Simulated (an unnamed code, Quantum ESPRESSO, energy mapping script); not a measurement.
# CrTe in the zinc-blende structure: exchange couplings worked by hand

A handful of total energies of CrTe in the zinc-blende structure fix a spin model. One order is withheld as a test.

Method: PBE with U = 4.75 eV, J = 0.9 eV on Cr d, ortho-atomic projectors; plane waves, U on orthogonalised atomic orbitals unless named otherwise, collinear spin, no spin–orbit coupling, in Quantum ESPRESSO 7.5.

### Step 1. Set-up

The structure is cubic, space group F-43m (No. 216). Conventional cell: a = 6.268 Å, b = 6.268 Å, c = 6.268 Å, α = 90.00°, β = 90.00°, γ = 90.00°. Nearest to Cr lie 4 Te at 2.71 Å. Nearest to Te lie 4 Cr at 2.71 Å. zincblende prototype, lattice guessed from radii. Farther neighbours and most contacts between anions are not listed.

This cell was built for the study (zincblende prototype, lattice guessed from radii), not taken from an experiment; the compound need not form in this structure.

The cell was relaxed beforehand in the unnamed code under PBEsol with U = 3.68 eV on Cr d, ortho-atomic projectors, from parallel moments.

The potential files are GBRV's for PBE; pw.x takes the functional from them.

### Step 2. Two of the runs

The parallel order and one order with opposed moments, in one cell and on one mesh:

Contents of pw.in:

```
&control
  calculation = 'scf'
  prefix = 'pw'
  outdir = './tmp/'
  pseudo_dir = './pseudo/'
  verbosity = 'low'
/
&system
  ibrav = 0
  nat = 4
  ntyp = 2
  ecutwfc = 45
  ecutrho = 360
  nbnd = 35
  occupations = 'smearing'
  smearing = 'fd'
  degauss = 0.00367493
  nspin = 2
  starting_magnetization(1) = 0.2143
/
&electrons
  conv_thr = 1.0e-08
  electron_maxstep = 120
  mixing_beta = 0.3
  mixing_mode = 'plain'
/
ATOMIC_SPECIES
  Cr 51.9961 Cr.upf
  Te 127.6000 Te.upf
CELL_PARAMETERS angstrom
  0.00000000 -3.13401183 -3.13401183
  -3.13401183 0.00000000 -3.13401183
  3.13401183 3.13401183 -6.26802366
ATOMIC_POSITIONS crystal
  Cr 0.50000000 0.50000000 0.50000000
  Cr 0.00000000 0.00000000 0.00000000
  Te 0.12500000 0.12500000 0.62500000
  Te 0.62500000 0.62500000 0.12500000
K_POINTS automatic
  8 8 8 0 0 0
HUBBARD {ortho-atomic}
U Cr-3d 4.75
J Cr-3d 0.9
```

Launch:

```sh
$ OMP_NUM_THREADS=1 mpirun -n 8 pw.x -nk 8 -in pw.in > pw.out
```

The log of the run:

```text
Program PWSCF v.7.5 starts
[...]
unit-cell volume          =     830.9186 (a.u.)^3
     number of atoms/cell      =            4
[...]
number of electrons       =        40.00
     number of Kohn-Sham states=           35
     kinetic-energy cutoff     =      45.0000  Ry
     charge density cutoff     =     360.0000  Ry
     scf convergence threshold =      1.0E-08
[...]
xc contribution           =     -74.33420432 Ry
     ewald contribution        =    -202.35181373 Ry
     Hubbard energy            =       0.17296815 Ry
     total magnetization       =     8.00 Bohr mag/cell
     absolute magnetization    =     9.60 Bohr mag/cell
     convergence has been achieved in  14 iterations
=------------------------------------------------------------------------------=
   JOB DONE.
=------------------------------------------------------------------------------=
[key lines of the parts left out:]
!    total energy              =    -403.74442327 Ry
the Fermi energy is     5.6529 ev
```

The job ended after 57 s (8 MPI ranks of Arm Neoverse V2, shared host; peak memory 1.6 GiB; 7.6 min of CPU time).

Changes to pw.in since step 2:

```diff
@@ -10,6 +10,6 @@
   nat = 4
-  ntyp = 2
+  ntyp = 3
   ecutwfc = 45
   ecutrho = 360
-  nbnd = 35
+  nbnd = 31
   occupations = 'smearing'
@@ -19,2 +19,3 @@
   starting_magnetization(1) = 0.2143
+  starting_magnetization(2) = -0.2143
 /
@@ -27,3 +28,4 @@
 ATOMIC_SPECIES
-  Cr 51.9961 Cr.upf
+  Cr1 51.9961 Cr.upf
+  Cr2 51.9961 Cr.upf
   Te 127.6000 Te.upf
@@ -34,4 +36,4 @@
 ATOMIC_POSITIONS crystal
-  Cr 0.50000000 0.50000000 0.50000000
-  Cr 0.00000000 0.00000000 0.00000000
+  Cr1 0.50000000 0.50000000 0.50000000
+  Cr2 0.00000000 0.00000000 0.00000000
   Te 0.12500000 0.12500000 0.62500000
@@ -41,3 +43,5 @@
 HUBBARD {ortho-atomic}
-U Cr-3d 4.75
-J Cr-3d 0.9
+U Cr1-3d 4.75
+J Cr1-3d 0.9
+U Cr2-3d 4.75
+J Cr2-3d 0.9
```

The log of the run:

```text
[banner, memory and clock lines left out]
Program PWSCF v.7.5 starts
[...]
unit-cell volume          =     830.9186 (a.u.)^3
     number of atoms/cell      =            4
[...]
number of electrons       =        40.00
     number of Kohn-Sham states=           31
     kinetic-energy cutoff     =      45.0000  Ry
     charge density cutoff     =     360.0000  Ry
[...]
The total energy is F=E-TS. E is the sum of the following terms:
     one-electron contribution =    -273.35540107 Ry
     hartree contribution      =     146.13685860 Ry
     xc contribution           =     -74.31561173 Ry
     ewald contribution        =    -202.35181373 Ry
     Hubbard energy            =       0.17476254 Ry
     total magnetization       =    -0.00 Bohr mag/cell
     absolute magnetization    =     9.30 Bohr mag/cell
     convergence has been achieved in  15 iterations
[key lines of the parts left out:]
!    total energy              =    -403.71309834 Ry
the Fermi energy is     5.5204 ev
```

The job ended after 54 s (8 MPI ranks; peak memory 1.6 GiB).

At zero occupation width the energies are -5493.21297 and -5492.78365 eV for 2 Cr atoms, so ΔE = 1000 × (-5492.78365 − (-5493.21297)) / 2 = 214.66 meV a magnetic atom.

### Step 3. The orders used, and who is opposed

Each order is measured in this way from the parallel run of its own cell. n counts, for a mean magnetic atom, the neighbours of each shell whose moment is opposed.

| order | ΔE (meV) | n at 4.43 Å (of 12) | n at 6.27 Å (of 6) |
| --- | --- | --- | --- |
| compensated +− in cell A | 214.66 | 6 | 6 |
| compensated +− in cell B | 293.53 | 8 | 0 |
| uncompensated ++− in cell C | ? | 4 | 4 |

Wanted: the couplings, and ΔE of the order “uncompensated ++− in cell C”.

### Step 4. The equations

With E = −Σ J e·e over ordered pairs of unit vectors, an atom's energy is −Σ J (z − 2n), since each opposed neighbour turns +1 into −1. Against the parallel order, ΔE = 2 Σ n J:

- 12 J₁ + 12 J₂ = 214.66
- 16 J₁ = 293.53

Cramer's rule: the determinant of the left side is D = -192; with the column of each J replaced by the energies it is D₁ = -3522 and D₂ = 87.80. So J₁ = 18.3 meV and J₂ = -0.457 meV.

### Step 5. The order left out

ΔE = 8 × (18.3) + 8 × (-0.457) = 143.11 meV.

### Step 6. Mean-field temperature

In the lowest order (parallel) a spin feels the field h = 2 J₀ m with J₀ = Σ J (z − 2n) = (18.3) × (12) + (-0.457) × (6) = 217.4 meV. For classical unit spins m ≈ h/3k_BT near the transition, so k_BT = 2 J₀/3 and T = 2 × 217.4 / (3 × 0.08617) = 1682 K.

### Step 7. Summary of results

```
J₁, Cr–Cr at 4.43 Å                 : 18.3 meV
J₂, Cr–Cr at 6.27 Å                 : -0.457 meV
ΔE predicted for the withheld order : 143 meV
ΔE of the withheld run              : 131 meV
mean-field temperature by hand      : 1682 K
```

What this shows: The hand solution predicts 143.11 meV and the withheld run gave 131.20 meV, a miss of 11.90 meV on a scale of 294 meV, so these shells carry the energies well. A least-squares fit to all 3 orders gives 18.3 and -0.915 meV. The least-squares couplings give 1661 K in mean field and 1249 K by Monte Carlo, which keeps the fluctuations. Every order is gapless on its mesh at this level, so a short model of fixed moments is a rougher picture than for an insulator. This set was picked because its moments stay put and its equations are well conditioned; many sets are less well behaved. Shells left out of the hand model add to these values wherever the orders used reverse them, so each J is partly a sum. A fit with one more shell, at 7.68 Å, gives 21, -0.46 and -1.5 meV and 1682 K in mean field. The cell was built from a prototype and relaxed; a distortion that needs a larger cell, or another structure that the compound may prefer, is not captured.

[Logs and program files are shortened in this print: banners, set-up blocks, solver, clock and traceback lines can be left out without a mark of their own.]

[Logs are printed without paths, hosts, clocks, repeated set-up lines and the standing remarks that a program may print on its own settings, such as how far it seeks lower states.]

[Hosts, paths, dates, database ids (printed as entryN), source tags and the programs' standing remarks are cut or masked in the printed files.]

[Where a cell is said to come from a database of computed structures, the database is the Materials Project.]
